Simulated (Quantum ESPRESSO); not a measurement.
# Carriers in HfPbS3 (invented, perovskite type), part 2 of 7

Wanted: the gap, valleys, effective masses and constant-relaxation-time transport of HfPbS3 (invented, perovskite type).

Quantum ESPRESSO 7.5; DFT PBE, scalar-relativistic, plane waves, SG15 norm-conserving pseudopotentials.

So far, gap on the ground-state mesh (eV): step 2 (a first look on a coarse mesh) 0.694.

## (3) Relaxing the structure

Gaps and masses hang on the geometry, which is therefore relaxed at this level first.

relax.in reads:

```
&control
   calculation = 'vc-relax'
   prefix = 'x'
   outdir = './tmp'
   pseudo_dir = './pseudo'
   tprnfor = .true.
   tstress = .true.
   forc_conv_thr = 2.0d-05
   etot_conv_thr = 1.0d-07
   nstep = 40
/
&system
   ibrav = 0
   nat = 5
   ntyp = 3
   ecutwfc = 60.0
   occupations = 'fixed'
   nbnd = 31
/
&electrons
   conv_thr = 1.0d-11
   mixing_beta = 0.7
   electron_maxstep = 100
/
&ions
/
&cell
   press_conv_thr = 0.1
/
ATOMIC_SPECIES
 Pb    207.2000  Pb.upf
 Hf    178.4900  Hf.upf
 S      32.0600  S.upf
CELL_PARAMETERS angstrom
     5.100000000    0.000000000    0.000000000
     0.000000000    5.100000000    0.000000000
     0.000000000    0.000000000    5.100000000
ATOMIC_POSITIONS crystal
 Pb     0.000000000   0.000000000   0.000000000
 Hf     0.500000000   0.500000000   0.500000000
 S      0.500000000   0.500000000   0.000000000
 S      0.500000000   0.000000000   0.500000000
 S      0.000000000   0.500000000   0.500000000
K_POINTS automatic
 6 6 6 0 0 0
```

Command:

```bash
$ OMP_NUM_THREADS=1 mpirun -n 4 pw.x -nk 4 -in relax.in > relax.out
```

Log:

```text
[banner, memory and clock lines left out]
Program PWSCF v.7.5

     Message from routine setup:
     using ibrav=0 with symmetry is DISCOURAGED, use correct ibrav instead

     G-vector sticks info

     bravais-lattice index     =            0
     lattice parameter (alat)  =       9.6376  a.u.
     unit-cell volume          =     895.1733 (a.u.)^3
     number of atoms/cell      =            5
     number of atomic types    =            3
     number of electrons       =        58.00
     number of Kohn-Sham states=           31
     kinetic-energy cutoff     =      60.0000  Ry
     charge density cutoff     =     240.0000  Ry
     scf convergence threshold =      1.0E-11
     mixing beta               =       0.7000
     number of iterations used =            8  plain     mixing
     energy convergence thresh.=      1.0E-07
     force convergence thresh. =      2.0E-05
     press convergence thresh. =      1.0E-01
     Exchange-correlation= PBE
                           (   1   4   3   4   0   0   0)
     nstep                     =           40

     celldm(1)=   9.637603  celldm(2)=   0.000000  celldm(3)=   0.000000
     celldm(4)=   0.000000  celldm(5)=   0.000000  celldm(6)=   0.000000

     crystal axes: (cart. coord. in units of alat)
               a(1) = (   1.000000   0.000000   0.000000 )
               a(2) = (   0.000000   1.000000   0.000000 )
               a(3) = (   0.000000   0.000000   1.000000 )

     reciprocal axes: (cart. coord. in units 2 pi/alat)
               b(1) = (  1.000000  0.000000  0.000000 )
               b(2) = (  0.000000  1.000000  0.000000 )
               b(3) = (  0.000000  0.000000  1.000000 )

     PseudoPot. # 1 for Pb read from file:
     ./pseudo/Pb.upf
     Pseudo is Norm-conserving, Zval = 14.0
     Using radial grid of  602 points,  8 beta functions with:
                l(1) =   0
                l(2) =   0
                l(3) =   1
                l(4) =   1
                l(5) =   2
                l(6) =   2
                l(7) =   3
                l(8) =   3

     PseudoPot. # 2 for Hf read from file:
     ./pseudo/Hf.upf
     Pseudo is Norm-conserving, Zval = 26.0
     Using radial grid of  602 points,  8 beta functions with:
                l(1) =   0
                l(2) =   0
                l(3) =   1
                l(4) =   1
                l(5) =   2
                l(6) =   2
                l(7) =   3
                l(8) =   3

     PseudoPot. # 3 for S  read from file:
     ./pseudo/S.upf
     Pseudo is Norm-conserving, Zval =  6.0
     Using radial grid of  602 points,  4 beta functions with:
[...]
atomic species   valence    mass     pseudopotential
     Pb               14.00   207.20000     Pb( 1.00)
     Hf               26.00   178.49000     Hf( 1.00)
     S                 6.00    32.06000     S ( 1.00)

     48 Sym. Ops., with inversion, found

   Cartesian axes

     site n.     atom                  positions (alat units)
         1        Pb     tau(   1) = (   0.0000000   0.0000000   0.0000000  )
         2        Hf     tau(   2) = (   0.5000000   0.5000000   0.5000000  )
         3        S      tau(   3) = (   0.5000000   0.5000000   0.0000000  )
         4        S      tau(   4) = (   0.5000000   0.0000000   0.5000000  )
         5        S      tau(   5) = (   0.0000000   0.5000000   0.5000000  )

     number of k points=    20
                       cart. coord. in units 2pi/alat
        k(    1) = (   0.0000000   0.0000000   0.0000000), wk =   0.0092593
        k(    2) = (   0.0000000   0.0000000   0.1666667), wk =   0.0555556
        k(    3) = (   0.0000000   0.0000000   0.3333333), wk =   0.0555556
        k(    4) = (   0.0000000   0.0000000  -0.5000000), wk =   0.0277778
        k(    5) = (   0.0000000   0.1666667   0.1666667), wk =   0.1111111
        k(    6) = (   0.0000000   0.1666667   0.3333333), wk =   0.2222222
        k(    7) = (   0.0000000   0.1666667  -0.5000000), wk =   0.1111111
        k(    8) = (   0.0000000   0.3333333   0.3333333), wk =   0.1111111
        k(    9) = (   0.0000000   0.3333333  -0.5000000), wk =   0.1111111
        k(   10) = (   0.0000000  -0.5000000  -0.5000000), wk =   0.0277778
        k(   11) = (   0.1666667   0.1666667   0.1666667), wk =   0.0740741
        k(   12) = (   0.1666667   0.1666667   0.3333333), wk =   0.2222222
        k(   13) = (   0.1666667   0.1666667  -0.5000000), wk =   0.1111111
        k(   14) = (   0.1666667   0.3333333   0.3333333), wk =   0.2222222
        k(   15) = (   0.1666667   0.3333333  -0.5000000), wk =   0.2222222
        k(   16) = (   0.1666667  -0.5000000  -0.5000000), wk =   0.0555556
[...]
Dense  grid:    56115 G-vectors     FFT dimensions: (  48,  48,  48)

     Initial potential from superposition of free atoms

     starting charge      57.7454, renormalised to      58.0000
     Starting wfcs are random

     per-process dynamical memory:    59.1 Mb

     Self-consistent Calculation

     iteration #  1     ecut=    60.00 Ry     beta= 0.70
     Davidson diagonalization with overlap
     ethr =  1.00E-02,  avg # of iterations = 16.4

     total energy              =    -621.68606739 Ry
     estimated scf accuracy    <       0.70848899 Ry

     iteration #  2     ecut=    60.00 Ry     beta= 0.70
     Davidson diagonalization with overlap
     ethr =  1.22E-03,  avg # of iterations =  5.0

     total energy              =    -621.76803250 Ry
     estimated scf accuracy    <       0.98686822 Ry

     iteration #  3     ecut=    60.00 Ry     beta= 0.70
     Davidson diagonalization with overlap
     ethr =  1.22E-03,  avg # of iterations =  3.0

     total energy              =    -622.00912331 Ry
     estimated scf accuracy    <       0.01221520 Ry

     iteration #  4     ecut=    60.00 Ry     beta= 0.70
     Davidson diagonalization with overlap
     ethr =  2.11E-05,  avg # of iterations =  5.8

     total energy              =    -622.00951900 Ry
     estimated scf accuracy    <       0.01003042 Ry

     iteration #  5     ecut=    60.00 Ry     beta= 0.70
     Davidson diagonalization with overlap
     ethr =  1.73E-05,  avg # of iterations =  3.6

     total energy              =    -622.01212726 Ry
     estimated scf accuracy    <       0.00033616 Ry

     iteration #  6     ecut=    60.00 Ry     beta= 0.70
     Davidson diagonalization with overlap
     ethr =  5.80E-07,  avg # of iterations =  5.0

     total energy              =    -622.01210357 Ry
     estimated scf accuracy    <       0.00015464 Ry

     iteration #  7     ecut=    60.00 Ry     beta= 0.70
     Davidson diagonalization with overlap
[...]
Pb               14.00   207.20000     Pb( 1.00)
     Hf               26.00   178.49000     Hf( 1.00)
     S                 6.00    32.06000     S ( 1.00)

     48 Sym. Ops., with inversion, found

   Cartesian axes

     site n.     atom                  positions (alat units)
         1        Pb     tau(   1) = (   0.0000000   0.0000000   0.0000000  )
         2        Hf     tau(   2) = (   0.4872604   0.4872604   0.4872604  )
         3        S      tau(   3) = (   0.4872604   0.4872604   0.0000000  )
         4        S      tau(   4) = (   0.4872604   0.0000000   0.4872604  )
         5        S      tau(   5) = (   0.0000000   0.4872604   0.4872604  )

     number of k points=    20
                       cart. coord. in units 2pi/alat
[...]
k(   13) = (   0.1710242   0.1710242  -0.5130727), wk =   0.1111111
        k(   14) = (   0.1710242   0.3420485   0.3420485), wk =   0.2222222
        k(   15) = (   0.1710242   0.3420485  -0.5130727), wk =   0.2222222
        k(   16) = (   0.1710242  -0.5130727  -0.5130727), wk =   0.0555556
        k(   17) = (   0.3420485   0.3420485   0.3420485), wk =   0.0740741
        k(   18) = (   0.3420485   0.3420485  -0.5130727), wk =   0.1111111
        k(   19) = (   0.3420485  -0.5130727  -0.5130727), wk =   0.0555556
        k(   20) = (  -0.5130727  -0.5130727  -0.5130727), wk =   0.0092593

     Dense  grid:    52035 G-vectors     FFT dimensions: (  48,  48,  48)

     Initial potential from superposition of free atoms

     starting charge      57.7454, renormalised to      58.0000
     Starting wfcs are random

     per-process dynamical memory:    59.6 Mb

     Self-consistent Calculation

[...]
c_bands:  1 eigenvalues not converged
     c_bands:  2 eigenvalues not converged
[...]
total energy              =    -622.02435070 Ry
[...]
iteration #  9     ecut=    60.00 Ry     beta= 0.70
     Davidson diagonalization with overlap
     ethr =  2.89E-09,  avg # of iterations =  3.0

     total energy              =    -622.02435102 Ry
     estimated scf accuracy    <       0.00000001 Ry

     iteration # 10     ecut=    60.00 Ry     beta= 0.70
     Davidson diagonalization with overlap
     ethr =  2.23E-11,  avg # of iterations =  5.5

     total energy              =    -622.02435104 Ry
     estimated scf accuracy    <          9.0E-09 Ry

     iteration # 11     ecut=    60.00 Ry     beta= 0.70
     Davidson diagonalization with overlap
     ethr =  1.55E-11,  avg # of iterations =  2.0

     total energy              =    -622.02435104 Ry
     estimated scf accuracy    <          1.4E-09 Ry

     iteration # 12     ecut=    60.00 Ry     beta= 0.70
     Davidson diagonalization with overlap
     ethr =  2.48E-12,  avg # of iterations =  4.5

     total energy              =    -622.02435104 Ry
     estimated scf accuracy    <          1.3E-10 Ry

     iteration # 13     ecut=    60.00 Ry     beta= 0.70
     Davidson diagonalization with overlap
     ethr =  2.23E-13,  avg # of iterations =  2.0

     total energy              =    -622.02435104 Ry
     estimated scf accuracy    <          5.1E-11 Ry

     iteration # 14     ecut=    60.00 Ry     beta= 0.70
     Davidson diagonalization with overlap
     ethr =  1.00E-13,  avg # of iterations =  3.8

     total energy              =    -622.02435104 Ry
     estimated scf accuracy    <          3.9E-13 Ry

     iteration # 15     ecut=    60.00 Ry     beta= 0.70
     Davidson diagonalization with overlap
     ethr =  1.00E-13,  avg # of iterations =  1.0

     total energy              =    -622.02435104 Ry
     estimated scf accuracy    <          1.2E-13 Ry

     iteration # 16     ecut=    60.00 Ry     beta= 0.70
     Davidson diagonalization with overlap
     ethr =  1.00E-13,  avg # of iterations =  1.0

     End of self-consistent calculation

[...]
k = 0.0000 0.0000 0.3420 (  6515 PWs)   bands (ev):

[...]
k = 0.0000 0.0000-0.5131 (  6480 PWs)   bands (ev):

[...]
k = 0.0000 0.1710 0.1710 (  6541 PWs)   bands (ev):

[...]
k = 0.0000 0.1710 0.3420 (  6503 PWs)   bands (ev):

[...]
k = 0.0000 0.1710-0.5131 (  6510 PWs)   bands (ev):

[...]
k = 0.0000 0.3420 0.3420 (  6500 PWs)   bands (ev):

[...]
k = 0.0000 0.3420-0.5131 (  6494 PWs)   bands (ev):

[...]
k = 0.0000-0.5131-0.5131 (  6496 PWs)   bands (ev):

[...]
k = 0.1710 0.1710 0.1710 (  6490 PWs)   bands (ev):

[...]
k = 0.1710 0.1710 0.3420 (  6508 PWs)   bands (ev):

[...]
k = 0.1710 0.1710-0.5131 (  6486 PWs)   bands (ev):

[...]
7.0534   7.5017   8.1792   8.8106   8.8140  10.8743  11.5627

          k = 0.1710 0.3420 0.3420 (  6510 PWs)   bands (ev):

[...]
6.7178   7.1438   8.4661   8.5555   9.2758  10.9038  11.8164

          k = 0.1710 0.3420-0.5131 (  6514 PWs)   bands (ev):

[...]
6.6301   6.9276   8.3215   8.5696   9.4325  11.2833  11.5812

          k = 0.1710-0.5131-0.5131 (  6512 PWs)   bands (ev):

[...]
6.1497   6.9041   8.3893   8.3893   9.7428  11.1919  12.0844

          k = 0.3420 0.3420 0.3420 (  6497 PWs)   bands (ev):

[...]
6.2090   6.3566   9.1587   9.1587   9.3859  10.9217  12.0030

          k = 0.3420 0.3420-0.5131 (  6486 PWs)   bands (ev):

[...]
-7.9444  -2.5681  -2.5519  -2.5251  -2.4955  -2.4460  -2.4457  -2.4457
    -1.9886  -1.7478  -1.7221   1.4504   4.4304   5.4505   5.6281   5.9348
     6.0609   6.1754   9.2491   9.2611   9.5199  11.5570  11.6637

          k = 0.3420-0.5131-0.5131 (  6500 PWs)   bands (ev):

   -52.5932 -21.2614 -21.2614 -21.2586  -7.9506  -7.9491  -7.9491  -7.9451
    -7.9436  -2.5496  -2.5496  -2.5410  -2.4956  -2.4457  -2.4457  -2.4454
    -1.8601  -1.6990  -1.6990   1.4907   4.1722   5.4298   5.4298   5.4874
     5.8671   6.1156   9.4034   9.4034   9.7450  12.0156  12.0166

          k =-0.5131-0.5131-0.5131 (  6488 PWs)   bands (ev):

   -52.5931 -21.2614 -21.2614 -21.2614  -7.9503  -7.9503  -7.9503  -7.9435
    -7.9435  -2.5477  -2.5477  -2.5477  -2.4957  -2.4454  -2.4454  -2.4454
    -1.6807  -1.6807  -1.6807   1.5863   3.9144   5.1870   5.1870   5.1870
     5.8716   5.8716   9.7461   9.7461   9.7461  12.2426  12.2426

     highest occupied, lowest unoccupied level (ev):     9.7461   10.4574

!    total energy              =    -622.02435104 Ry
     estimated scf accuracy    <          1.3E-14 Ry

     The total energy is the sum of the following terms:
     one-electron contribution =    -356.43301918 Ry
     hartree contribution      =     212.75574079 Ry
     xc contribution           =     -65.91619571 Ry
     ewald contribution        =    -412.43087693 Ry

     convergence has been achieved in  16 iterations

     Forces acting on atoms (cartesian axes, Ry/au):

     atom    1 type  1   force =     0.00000000    0.00000000    0.00000000
     atom    2 type  2   force =     0.00000000    0.00000000    0.00000000
     atom    3 type  3   force =     0.00000000    0.00000000    0.00000000
     atom    4 type  3   force =     0.00000000    0.00000000    0.00000000
     atom    5 type  3   force =     0.00000000    0.00000000    0.00000000

     Total force =     0.000000     Total SCF correction =     0.000000

     Computing stress (Cartesian axis) and pressure

          total   stress  (Ry/bohr**3)                   (kbar)     P=       -0.37
  -0.00000249   0.00000000   0.00000000           -0.37        0.00        0.00
   0.00000000  -0.00000249   0.00000000            0.00       -0.37        0.00
   0.00000000   0.00000000  -0.00000249            0.00        0.00       -0.37

     XML data file, charge density, pseudopotentials, collected wavefunctions
```

Wall time 2.8 min (4 MPI ranks of Intel Xeon Platinum 8259CL at 2.50GHz (Skylake/Cascade Lake), shared host); peak memory 0.12 GiB.

The steps of the relaxation:

```
step  energy less that of the first step (eV)  largest force (eV/Å)  volume (Å³)
   1                                   0.0000                0.0000       132.65
   2                                  -0.0947                0.0000       129.20
   3                                  -0.1664                0.0000       124.12
   4                                  -0.1700                0.0000       122.65
   5                                  -0.1700                0.0000       122.77
   6                                  -0.1700                0.0000       122.77
   7                                  -0.1660                0.0000       122.77
```

| conventional cell, symmetrised | before | after | change |
| --- | --- | --- | --- |
| a (Å) | 5.100 | 4.970 | -2.5 % |
| b (Å) | 5.100 | 4.970 | -2.5 % |
| c (Å) | 5.100 | 4.970 | -2.5 % |
| volume (Å³/atom) | 26.53 | 24.55 | -7.5 % |

Numbers from this step:

| Quantity | Value |
| --- | --- |
| free energy | -8463.0724 eV |
| energy per atom | -1692.6145 eV |
| volume per atom | 24.55 Å³ |
| pressure | -0.037 GPa |
| gap on the ground-state mesh | 0.7113 eV |

The cell shrank by 7.5 % in volume.

[end of part 2 of 7]

[Launcher and loader lines and one remark on files are left out of these logs.]

[Logs are printed without paths, hosts, clocks, repeated set-up lines and the standing remarks that a program may print on its own settings, such as how far it seeks lower states.]

[Hosts, paths, dates, database ids (printed as entryN), source tags and the programs' standing remarks are cut or masked in the printed files.]
